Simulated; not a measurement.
# Os/BeO/Ir: conductance against the thickness of the layer, part 4 of 5

How fast does the current through Os/BeO/Ir fall with each added layer? The lower electrode is Os hcp(0001), the upper one Ir fcc(111); the barrier is BeO wurtzite(0001) (whole bilayers). In the first transport cell, after relaxation, the nearest pair of electrode and barrier is Os–O at 2.15 Å, along the normal, at the lower face and Ir–Be at 2.49 Å, along the normal, at the upper one. All share a net of side 2.73 Å, which strains the lower electrode by -0.7 %, the upper one by -0.2 % and the barrier by +0.7 %, against typed lattice constants near PBE's. The first steps treat the bulk electrodes alone.

PBE DFT, plane waves, PAW files (the session's first sound run).

So far, transmission at the Fermi level (a spin, zone mean): step 5 (T(E) of the junction) 3.3e-5. Also channels of the lower lead: step 5 1.15.

## Step 6: Conductance, atomic planes in the barrier 4, gap between the electrodes 7.34 Å

Level of this step: PBE DFT, plane waves, PAW files; ballistic transmission by layer matching between semi-infinite leads.

System of this step: Os/BeO/Ir. The cell holds 23 atoms: 11 Os, 2 O, 2 Be and 8 Ir. Its edges and angles: a = 2.730 Å, b = 2.730 Å, c = 58.756 Å, α = 90.0°, β = 90.0°, γ = 120.0°. Regions: left electrode, 11 atoms (11 Os); barrier, 4 atoms (2 O and 2 Be); right electrode, 8 atoms (8 Ir). Vacuum lies along c.

The conductance needs T(E) within ten thermal energies of the Fermi level, on steps under 1.5 kT, and a finer mesh (36×36), since the current can rest on few wavevectors.

input.yaml reads:

```yaml
crystal:
  lattice:
    - [2.73, 0.0, 0.0]
    - [-1.365, 2.3642493523, 0.0]
    - [0.0, 0.0, 58.7559836876]
  atoms:
    - { symbol: Os, position: [0.0, 0.0, 0.1191368021] }
    - { symbol: Os, position: [0.33333333, 0.66666667, 0.1563210188] }
    - { symbol: Os, position: [0.0, 0.0, 0.1935052355] }
    - { symbol: Os, position: [0.33333333, 0.66666667, 0.2306894522] }
    - { symbol: Os, position: [0.0, 0.0, 0.2678736688] }
    - { symbol: Os, position: [0.33333333, 0.66666667, 0.3050578855] }
    - { symbol: Os, position: [0.0, 0.0, 0.3422421022] }
    - { symbol: Os, position: [0.33333333, 0.66666667, 0.3794263189] }
    - { symbol: Os, position: [0.0, 0.0, 0.4166105356] }
    - { symbol: Os, position: [0.33333333, 0.66666667, 0.4537947523] }
    - { symbol: Os, position: [0.0, 0.0, 0.489483026] }
    - { symbol: O, position: [0.0, 0.0, 0.5260961697] }
    - { symbol: Be, position: [0.33333333, 0.66666667, 0.534471294] }
    - { symbol: O, position: [0.33333333, 0.66666667, 0.5629841439] }
    - { symbol: Be, position: [0.0, 0.0, 0.5720176748] }
    - { symbol: Ir, position: [0.0, 0.0, 0.6144009828] }
    - { symbol: Ir, position: [0.33333333, 0.66666667, 0.6522145904] }
    - { symbol: Ir, position: [0.66666667, 0.33333333, 0.6903226917] }
    - { symbol: Ir, position: [0.0, 0.0, 0.7284307929] }
    - { symbol: Ir, position: [0.33333333, 0.66666667, 0.7665388942] }
    - { symbol: Ir, position: [0.66666667, 0.33333333, 0.8046469954] }
    - { symbol: Ir, position: [0.0, 0.0, 0.8427550967] }
    - { symbol: Ir, position: [0.33333333, 0.66666667, 0.8808631979] }
kpoints:
  mp_grid: { grid: [12, 12, 1] }
scf:
  occupations: { method: fermi_dirac, width: 0.1 }
  max_iter: 150
hamiltonian:
  xc: pbe
output:
  transmission:
    kmesh: [36, 36]
    e_range: [-0.26, 0.27]
    de: 0.0375
    leads: [[4, 6], [19, 20]]
```

Command:

```bash
> dft run input.yaml --threads 4 --pin off --max-ram 10240MiB --backend cpu --events-out ev --progress --plain --runs-dir out
```

Numbers of over 12 decimals in the logs are rounded to 6 here.

Log:

```text
[...]
Crystal: 23 atoms, lattice volume = 379.235 Å³
Basis set: ecut = 420 eV, 7451 PW (Γ)
Bands: 197, of which v1, the nominal top of the filled ones, is band 164 counted from 1 (163 counted from 0)
Symmetry: 6 space group operations
[...]
k-points: 19 of 144 (time reversal used)
[...]
SCF iter   1: F=—  HF=-222037.947380 eV  |F-HF|=—  |Δ(HF+E_count)|=         —  Δρ=4.76e-2  dr2=2.27e3  ethr=1.77e-3  ⟨swp⟩=7.2  Hψ=15428  notcnv=0  defer=52
[...]
SCF iter  11: F=-222034.873876 eV  HF=-222034.873876 eV  |F-HF|=2.67e-8  |Δ(HF+E_count)|=   2.27e-9  Δρ=1.31e-6  dr2=3.33e-8  ethr=3.05e-11  ⟨swp⟩=10.3  Hψ=9836  notcnv=0
SCF 1 converged in 11 iterations: F = -222034.873876 eV  dr2 = 3.33e-8
[...]
transmission: 674 of 6731 steps passed
transmission: 1347 of 6731 steps passed
[...]
transmission: 6731 of 6731 steps passed
SCF converged after 11 iterations
Free energy (F): -222034.873876 eV
[...]
Internal energy: -222034.374178 eV  (E = F + TS)
E sigma→0 (E₀):  -222034.624027 eV
Entropy (-TS):   -0.499698 eV (-21.726 meV/atom)
Fermi energy:    17.700935 eV
[...]
--- Band table (eV; the first three rows and the last of 19) ---
  k-point 0: bands = [... 160 lower, 16.5109, 16.5193, 16.5193, 16.6373, 16.6373, 16.6826, 16.6826, 16.8913, ... 29 higher]
  k-point 1: bands = [... 160 lower, 16.2200, 16.3365, 16.4199, 16.4629, 16.5002, 16.5696, 16.5904, 16.6479, ... 29 higher]
  k-point 2: bands = [... 160 lower, 15.9644, 16.0527, 16.2737, 16.3023, 16.3333, 16.3394, 16.3733, 16.6136, ... 29 higher]
  k-point 18: bands = [... 160 lower, 17.9711, 18.0415, 18.0999, 18.2428, 18.2574, 18.2960, 18.5828, 18.8125, ... 29 higher]
--- Transmission ---
  basis      : 55 plane waves across, 53 finite elements along
  points     : 127, standing for a mesh of 36 x 36
  filling    : by the input's occupations and mesh, since the crystals that have channels conduct as metals do. If one of these is a semiconductor, that mesh has misplaced its level
[...]
filled         : 4.5 meV over the level at which it is neutral
    channels       : 1.185957e0 a spin
    conductance    : 1.4246e15 S/m² at 300 K; may be off by some 0.0 % by where its bands' edges are placed, 2.7 % from the k-mesh, 0.0 % from the distance to neutral
    slowest decay  : 0.0190 /Å at (0.2222, 0.1111)
[...]
filled         : 19.9 meV under the level at which it is neutral
    channels       : 1.612654e0 a spin
[...]
slowest decay  : 0.0442 /Å at (0.3889, 0.2222)
  junction   : crystal 0 to crystal 1, 17.53 to 43.22 Å
    transmission   : 6.924149e-3 a spin
    conductance    : 9.0100e12 S/m² at 300 K (8.9270e12 on every other point, 9.4370e12 on every other energy)
    error estimate : 4.7 % from the energy spacing and 0.0 % from band edges of the leads and from resonances (wavevectors taken as independent; lower de), 28.8 % from the k-mesh, 75.9 % from the steps of its leads' Hamiltonians or their offsets (lay more layers), 0.2 % from the distance to neutral
    resistance     : 1.1038e-1 Ω µm² beyond half of each lead's own
```

It took 5.6 min on 4 threads of Intel Xeon at 2.50GHz (Skylake/Cascade Lake), shared host; peak memory 2.2 GiB; 17 min of CPU time.

Numbers from this step:

* free energy: -222034.8739 eV
* Fermi energy: 17.70 eV
* transmission at the Fermi level (a spin, zone mean): 0.006924
* channels of the lower lead: 1.186
* channels of the upper lead: 1.613
* ballistic conductance of the lower lead: 1.42e15 S/m²
* potential step in the upper lead: 5.9 meV
* ballistic conductance of the upper lead: 1.91e15 S/m²
* junction conductance: 9.01e12 S/m²
* error estimates by source, in the log's order: 4.7, 0, 28.8, 75.9, 0.2 %
* resistance-area product beyond the leads: 0.1104 Ω um²

One spin. Transmission, zone mean against energy, zero at the Fermi level:

```tsv
energy (eV)	transmission, zone mean
-0.260	0.00925
-0.223	0.00932
-0.185	0.0102
-0.147	0.00960
-0.110	0.00876
-0.072	0.0140
-0.035	0.00694
0.003	0.00692
0.040	0.00804
0.077	0.00779
0.115	0.00644
0.152	0.00729
0.190	0.00853
0.228	0.00859
0.265	0.00644
```

One spin. Open channels, zone mean against energy, zero at the Fermi level:

```tsv
energy (eV)	lower lead	upper lead
-0.260	1.22	1.50
-0.223	1.21	1.52
-0.185	1.21	1.52
-0.147	1.19	1.56
-0.110	1.22	1.58
-0.072	1.20	1.56
-0.035	1.19	1.57
0.003	1.19	1.61
0.040	1.18	1.61
0.077	1.18	1.61
0.115	1.18	1.60
0.152	1.18	1.59
0.190	1.15	1.62
0.228	1.18	1.68
0.265	1.21	1.69
```

Transmission over k1 and k2. At 0.0025 eV from the Fermi level; zeros and values more than six decades under the largest are shown at that floor.

log10 of the mean of each cell; the least values stand at a floor. Values, 12 rows by 16 columns:
```
-1.2 -1.7 -2.4 -3.8 -3.0 -4.2 -2.9 -1.7 -1.6 -1.2 -1.8 -3.9 -4.1 -3.9 -2.2 -1.4
-2.5 -2.3 -3.9 -3.7 -4.1 -3.2 -3.8 -3.7 -2.5 -2.3 -3.3 -3.9 -3.8 -3.8 -3.9 -3.6
-3.2 -4.1 -3.8 -3.0 -2.8 -2.6 -2.6 -2.7 -3.0 -3.6 -4.2 -3.3 -4.1 -3.8 -3.8 -4.2
-3.2 -6.6 -3.4 -2.8 -2.5 -2.4 -2.3 -2.4 -2.5 -2.6 -3.1 -4.2 -3.3 -4.0 -3.9 -3.8
-1.6 -3.7 -3.6 -2.8 -2.3 -2.3 -2.5 -2.6 -2.5 -2.3 -2.4 -3.0 -4.6 -3.6 -1.6 -1.3
-1.2 -2.1 -3.7 -2.9 -2.5 -2.4 -2.6 -3.6 -3.5 -2.6 -2.4 -2.5 -3.0 -3.7 -1.8 -1.5
-1.3 -1.3 -2.4 -3.4 -2.8 -2.4 -2.4 -2.7 -3.3 -2.9 -2.4 -2.4 -2.6 -3.3 -2.7 -1.7
-1.9 -1.7 -3.3 -4.0 -4.1 -2.8 -2.4 -2.4 -2.4 -2.4 -2.4 -2.3 -2.4 -3.1 -4.3 -3.8
-4.2 -3.9 -3.9 -4.0 -3.0 -3.8 -3.3 -2.7 -2.5 -2.3 -2.3 -2.5 -2.7 -3.3 -6.6 -3.0
-4.3 -3.8 -3.8 -3.8 -4.1 -4.0 -3.8 -3.3 -3.1 -3.0 -2.8 -2.9 -3.1 -3.5 -3.8 -3.8
-1.5 -3.2 -3.8 -3.7 -3.9 -3.3 -1.6 -1.6 -2.6 -3.7 -4.5 -6.6 -4.3 -3.6 -2.4 -1.8
-1.2 -1.3 -3.4 -4.3 -4.2 -3.3 -1.3 -1.5 -1.2 -1.4 -3.4 -3.3 -3.2 -3.8 -1.5 -1.5
```
Columns: k1 (b1) from -0.5 to 0.472; rows upwards: k2 (b2) from -0.5 to 0.472.

G = 9.0e12 S/m² (1/G = 0.111 Ω µm²). The largest error estimate is 76 %, from the leads' potential steps. In the worse lead the potential repeats within 46 meV, which the program flags as too much for a lead, so G carries that doubt. By hand, Landauer's formula with T at one energy: G = (e²/h) ΣT / A = 3.874e-5 S × 0.0138 / 6.454 Å² = 8.3e12 S/m², with T summed over both spins. The printed value averages T over the Fermi window and is 1.1 times this.

## Step 7: Conductance on a fine mesh, 27 atoms

System of this step: Os/BeO/Ir. The cell holds 27 atoms: 11 Os, 4 O, 4 Be and 8 Ir. Its edges and angles: a = 2.730 Å, b = 2.730 Å, c = 63.154 Å, α = 90.0°, β = 90.0°, γ = 120.0°. Regions: left electrode, 11 atoms (11 Os); barrier, 8 atoms (4 O and 4 Be); right electrode, 8 atoms (8 Ir). Vacuum lies along c.

Barrier layers are added or taken out in the middle, and the relaxed faces stay.

input.yaml reads:

```yaml
crystal:
  lattice:
    - [2.73, 0.0, 0.0]
    - [-1.365, 2.3642493523, 0.0]
    - [0.0, 0.0, 63.153908122]
  atoms:
    - { symbol: Os, position: [0.0, 0.0, 0.1108403297] }
    - { symbol: Os, position: [0.33333333, 0.66666667, 0.1454351045] }
    - { symbol: Os, position: [0.0, 0.0, 0.1800298793] }
    - { symbol: Os, position: [0.33333333, 0.66666667, 0.2146246541] }
    - { symbol: Os, position: [0.0, 0.0, 0.2492194289] }
    - { symbol: Os, position: [0.33333333, 0.66666667, 0.2838142037] }
    - { symbol: Os, position: [0.0, 0.0, 0.3184089785] }
    - { symbol: Os, position: [0.33333333, 0.66666667, 0.3530037533] }
    - { symbol: Os, position: [0.0, 0.0, 0.3875985281] }
    - { symbol: Os, position: [0.33333333, 0.66666667, 0.4221933029] }
    - { symbol: Os, position: [0.0, 0.0, 0.4553963095] }
    - { symbol: O, position: [0.0, 0.0, 0.4894597798] }
    - { symbol: Be, position: [0.33333333, 0.66666667, 0.4972516755] }
    - { symbol: O, position: [0.33333333, 0.66666667, 0.5237789419] }
    - { symbol: Be, position: [0.0, 0.0, 0.53218811] }
    - { symbol: O, position: [0.0, 0.0, 0.5585684472] }
    - { symbol: Be, position: [0.33333333, 0.66666667, 0.5669682325] }
    - { symbol: O, position: [0.33333333, 0.66666667, 0.5934171411] }
    - { symbol: Be, position: [0.0, 0.0, 0.6018215932] }
    - { symbol: Ir, position: [0.0, 0.0, 0.6412534039] }
    - { symbol: Ir, position: [0.33333333, 0.66666667, 0.67643374] }
    - { symbol: Ir, position: [0.66666667, 0.33333333, 0.7118880618] }
    - { symbol: Ir, position: [0.0, 0.0, 0.7473423835] }
    - { symbol: Ir, position: [0.33333333, 0.66666667, 0.7827967052] }
    - { symbol: Ir, position: [0.66666667, 0.33333333, 0.8182510269] }
    - { symbol: Ir, position: [0.0, 0.0, 0.8537053486] }
    - { symbol: Ir, position: [0.33333333, 0.66666667, 0.8891596703] }
kpoints:
  mp_grid: { grid: [12, 12, 1] }
scf:
  occupations: { method: fermi_dirac, width: 0.1 }
  max_iter: 150
hamiltonian:
  xc: pbe
output:
  transmission:
    kmesh: [36, 36]
    e_range: [-0.26, 0.27]
    de: 0.0375
    leads: [[4, 6], [23, 24]]
```

Log:

```text
[...]
Crystal: 27 atoms, lattice volume = 407.621 Å³
Basis set: ecut = 420 eV, 8029 PW (Γ)
Bands: 207, of which v1, the nominal top of the filled ones, is band 172 counted from 1 (171 counted from 0)
Symmetry: 6 space group operations
[...]
k-points: 19 of 144 (time reversal used)
[...]
SCF iter   1: F=—  HF=-223363.927361 eV  |F-HF|=—  |Δ(HF+E_count)|=         —  Δρ=4.28e-2  dr2=2.24e3  ethr=1.77e-3  ⟨swp⟩=7.1  Hψ=16436  notcnv=0  defer=50
[...]
SCF iter  11: F=-223361.273736 eV  HF=-223361.273736 eV  |F-HF|=2.26e-8  |Δ(HF+E_count)|=   3.87e-9  Δρ=1.20e-6  dr2=2.80e-8  ethr=2.91e-11  ⟨swp⟩=11.2  Hψ=11528  notcnv=0
SCF 1 converged in 11 iterations: F = -223361.273736 eV  dr2 = 2.80e-8
[...]
transmission: 738 of 7366 steps passed
transmission: 1476 of 7366 steps passed
[...]
transmission: 7366 of 7366 steps passed
SCF converged after 11 iterations
Free energy (F): -223361.273736 eV
[...]
Internal energy: -223360.773757 eV  (E = F + TS)
E sigma→0 (E₀):  -223361.023746 eV
Entropy (-TS):   -0.499978 eV (-18.518 meV/atom)
Fermi energy:    17.066300 eV
[...]
--- Band table (eV; the first three rows and the last of 19) ---
  k-point 0: bands = [... 168 lower, 15.8763, 15.8846, 15.8846, 16.0028, 16.0028, 16.0480, 16.0480, 16.2568, ... 31 higher]
  k-point 1: bands = [... 168 lower, 15.5853, 15.7079, 15.7889, 15.8284, 15.8633, 15.9351, 15.9479, 16.0123, ... 31 higher]
  k-point 2: bands = [... 168 lower, 15.3297, 15.4166, 15.6391, 15.6720, 15.6932, 15.7048, 15.7387, 15.9791, ... 31 higher]
  k-point 18: bands = [... 168 lower, 17.3365, 17.4070, 17.4654, 17.6082, 17.6228, 17.6616, 17.9481, 18.1779, ... 31 higher]
--- Transmission ---
  basis      : 55 plane waves across, 58 finite elements along
  points     : 127, standing for a mesh of 36 x 36
[...]
filled         : 4.5 meV over the level at which it is neutral
    channels       : 1.185957e0 a spin
[...]
slowest decay  : 0.0189 /Å at (0.2222, 0.1111)
[...]
filled         : 20.0 meV under the level at which it is neutral
    channels       : 1.612654e0 a spin
[...]
slowest decay  : 0.0443 /Å at (0.3889, 0.2222)
  junction   : crystal 0 to crystal 1, 17.53 to 47.62 Å
    transmission   : 3.257749e-5 a spin
[...]
resistance     : 2.4955e1 Ω µm² beyond half of each lead's own
```

Run time: 5.6 min. Hardware: 4 threads; peak memory 2.5 GiB; 19 min of CPU time.

This step gave:

* free energy: -223361.2737 eV
* Fermi energy: 17.07 eV
* transmission at the Fermi level (a spin, zone mean): 3.26e-5
* potential step in the upper lead: 5.7 meV
* junction conductance: 4.01e10 S/m²
* error estimates by source, in the log's order: 3.4, 0.9, 31, 72.6, 2.3 %
* resistance-area product beyond the leads: 24.95 Ω um²

One spin. The transmission, zone mean by energy, zero at the Fermi level:

```tsv
energy (eV)	transmission, zone mean
-0.260	3.9e-5
-0.223	3.5e-5
-0.185	4.0e-5
-0.147	4.4e-5
-0.110	4.0e-5
-0.072	8.9e-5
-0.035	3.1e-5
0.003	3.3e-5
0.040	3.3e-5
0.077	2.8e-5
0.115	3.0e-5
0.152	3.7e-5
0.190	5.0e-5
0.228	5.4e-5
0.265	3.8e-5
```

One spin. Table of open channels, zone mean by energy, zero at the Fermi level:

(Unchanged from step 6.)

Transmission over k1 and k2. At 0.0025 eV from the Fermi level; zeros and values more than six decades under the largest are shown at that floor.

log10 of the mean of each cell; the least values stand at a floor. Values, 12 rows by 16 columns:
```
-3.6 -3.9 -4.8 -5.5 -6.6 -6.2 -5.2 -3.9 -3.9 -3.5 -4.2 -6.0 -6.9 -6.2 -4.6 -3.8
-4.9 -4.6 -6.2 -5.3 -6.7 -5.8 -5.8 -5.3 -4.8 -4.8 -5.5 -6.0 -6.5 -6.7 -6.4 -5.7
-6.2 -5.5 -5.4 -4.9 -4.7 -4.7 -4.7 -4.8 -4.9 -5.2 -5.8 -6.4 -7.2 -6.6 -6.6 -6.9
-6.2 -8.8 -5.9 -4.6 -5.3 -5.5 -5.1 -5.2 -5.3 -4.8 -4.9 -6.7 -6.5 -6.0 -6.1 -5.9
-4.0 -5.4 -5.8 -4.6 -5.4 -4.9 -4.6 -4.7 -4.7 -5.0 -5.0 -4.8 -6.0 -5.3 -4.0 -3.7
-3.4 -4.4 -5.4 -4.8 -5.1 -5.0 -4.7 -5.3 -5.3 -4.7 -5.0 -5.1 -4.8 -5.5 -4.1 -3.9
-3.7 -3.6 -4.8 -5.2 -4.7 -5.2 -4.8 -4.7 -5.1 -4.8 -4.7 -5.3 -4.8 -5.0 -4.9 -3.9
-4.3 -4.1 -5.5 -5.5 -5.8 -4.7 -5.0 -5.1 -4.8 -4.7 -4.8 -5.4 -4.9 -4.8 -5.8 -5.7
-6.4 -6.2 -6.1 -6.4 -6.7 -6.4 -4.9 -4.8 -5.2 -5.3 -5.5 -5.3 -4.7 -4.9 -8.8 -6.5
-6.3 -6.7 -6.6 -7.0 -6.5 -6.0 -5.4 -5.2 -4.9 -4.8 -4.7 -4.7 -4.9 -5.4 -5.3 -5.7
-3.9 -5.6 -6.3 -6.7 -6.2 -5.5 -4.0 -3.9 -4.9 -5.3 -6.0 -8.8 -5.8 -5.2 -4.7 -4.0
-3.5 -3.7 -5.6 -6.5 -6.5 -5.5 -3.7 -3.9 -3.5 -3.8 -5.5 -6.4 -6.3 -5.7 -3.8 -3.8
```
Columns: k1 (b1) from -0.5 to 0.472; rows upwards: k2 (b2) from -0.5 to 0.472.

G = 4.0e10 S/m² (1/G = 25.0 Ω µm²), 0.0044 times the step before of this kind. The largest error estimate is 73 %, from the leads' potential steps. In the worse lead the potential repeats within 46 meV, which the program flags as too much for a lead, so G carries that doubt.

## Step 8: Conductance, atomic planes in the barrier 12, gap between the electrodes 16.14 Å

System of this step: Os/BeO/Ir. The cell holds 31 atoms: 11 Os, 6 O, 6 Be and 8 Ir. Its edges and angles: a = 2.730 Å, b = 2.730 Å, c = 67.552 Å, α = 90.0°, β = 90.0°, γ = 120.0°. Regions: left electrode, 11 atoms (11 Os); barrier, 12 atoms (6 O and 6 Be); right electrode, 8 atoms (8 Ir). Vacuum lies along c.

Barrier layers are added or taken out in the middle, and the relaxed faces stay.

input.yaml reads:

```yaml
crystal:
  lattice:
    - [2.73, 0.0, 0.0]
    - [-1.365, 2.3642493523, 0.0]
    - [0.0, 0.0, 67.5518325565]
  atoms:
    - { symbol: Os, position: [0.0, 0.0, 0.1036241318] }
    - { symbol: Os, position: [0.33333333, 0.66666667, 0.1359666331] }
    - { symbol: Os, position: [0.0, 0.0, 0.1683091343] }
    - { symbol: Os, position: [0.33333333, 0.66666667, 0.2006516356] }
    - { symbol: Os, position: [0.0, 0.0, 0.2329941368] }
    - { symbol: Os, position: [0.33333333, 0.66666667, 0.2653366381] }
    - { symbol: Os, position: [0.0, 0.0, 0.2976791393] }
    - { symbol: Os, position: [0.33333333, 0.66666667, 0.3300216406] }
    - { symbol: Os, position: [0.0, 0.0, 0.3623641418] }
    - { symbol: Os, position: [0.33333333, 0.66666667, 0.3947066431] }
    - { symbol: Os, position: [0.0, 0.0, 0.4257479864] }
    - { symbol: O, position: [0.0, 0.0, 0.4575937735] }
    - { symbol: Be, position: [0.33333333, 0.66666667, 0.4648783821] }
    - { symbol: O, position: [0.33333333, 0.66666667, 0.4896786056] }
    - { symbol: Be, position: [0.0, 0.0, 0.4975402995] }
    - { symbol: O, position: [0.0, 0.0, 0.5222031596] }
    - { symbol: Be, position: [0.33333333, 0.66666667, 0.5300560815] }
    - { symbol: O, position: [0.33333333, 0.66666667, 0.5547830487] }
    - { symbol: Be, position: [0.0, 0.0, 0.5626447426] }
    - { symbol: O, position: [0.0, 0.0, 0.5873076026] }
    - { symbol: Be, position: [0.33333333, 0.66666667, 0.5951605245] }
    - { symbol: O, position: [0.33333333, 0.66666667, 0.6198874917] }
    - { symbol: Be, position: [0.0, 0.0, 0.6277447766] }
    - { symbol: Ir, position: [0.0, 0.0, 0.6646094013] }
    - { symbol: Ir, position: [0.33333333, 0.66666667, 0.6974993412] }
    - { symbol: Ir, position: [0.66666667, 0.33333333, 0.730645429] }
    - { symbol: Ir, position: [0.0, 0.0, 0.7637915169] }
    - { symbol: Ir, position: [0.33333333, 0.66666667, 0.7969376047] }
    - { symbol: Ir, position: [0.66666667, 0.33333333, 0.8300836925] }
    - { symbol: Ir, position: [0.0, 0.0, 0.8632297804] }
    - { symbol: Ir, position: [0.33333333, 0.66666667, 0.8963758682] }
kpoints:
  mp_grid: { grid: [12, 12, 1] }
scf:
  occupations: { method: fermi_dirac, width: 0.1 }
  max_iter: 150
hamiltonian:
  xc: pbe
output:
  transmission:
    kmesh: [36, 36]
    e_range: [-0.26, 0.27]
    de: 0.0375
    leads: [[4, 6], [27, 28]]
```

Log:

```text
[...]
Crystal: 31 atoms, lattice volume = 436.007 Å³
Basis set: ecut = 420 eV, 8583 PW (Γ)
Bands: 216, of which v1, the nominal top of the filled ones, is band 180 counted from 1 (179 counted from 0)
Symmetry: 6 space group operations
[...]
k-points: 19 of 144 (time reversal used)
[...]
channels       : 1.185957e0 a spin
[...]
slowest decay  : 0.0188 /Å at (0.2222, 0.1111)
[...]
filled         : 20.0 meV under the level at which it is neutral
    channels       : 1.612654e0 a spin
[...]
slowest decay  : 0.0443 /Å at (0.3889, 0.2222)
  junction   : crystal 0 to crystal 1, 17.53 to 52.02 Å
    transmission   : 7.872398e-8 a spin
[...]
resistance     : 1.0067e4 Ω µm² beyond half of each lead's own
[key lines of the parts left out:]
SCF converged after 11 iterations
Free energy (F): -224687.678315 eV
Fermi energy:    16.514480 eV
```

It took 8.7 min on 4 threads; peak memory 2.8 GiB.

One spin. Table of transmission, zone mean by energy, zero at the Fermi level:

```tsv
energy (eV)	transmission, zone mean
-0.260	1.2e-7
-0.223	1.0e-7
-0.185	1.1e-7
-0.147	1.6e-7
-0.110	1.5e-7
-0.072	2.4e-7
-0.035	8.4e-8
0.003	7.9e-8
0.040	6.7e-8
0.077	6.4e-8
0.115	5.1e-8
0.152	5.3e-8
0.190	6.6e-8
0.228	9.1e-8
0.265	6.5e-8
```

G = 9.9e7 S/m² (1/G = 10067 Ω µm²), 0.0025 times the step before of this kind. Apart from band edges and resonances, the largest error estimate is 84 %, from the leads' potential steps. For edges and narrow resonances that could lie between the energies solved the program puts 506 %, while dropping every other energy moves G by 2.9 %. In the worse lead the potential repeats within 46 meV, which the program flags as too much for a lead, so G carries that doubt.

[end of part 4 of 5]

[Logs are printed without paths, hosts, clocks, repeated set-up lines and the standing remarks that a program may print on its own settings, such as how far it seeks lower states.]

[Hosts, paths, dates, database ids (printed as entryN), source tags and the programs' standing remarks are cut or masked in the printed files.]
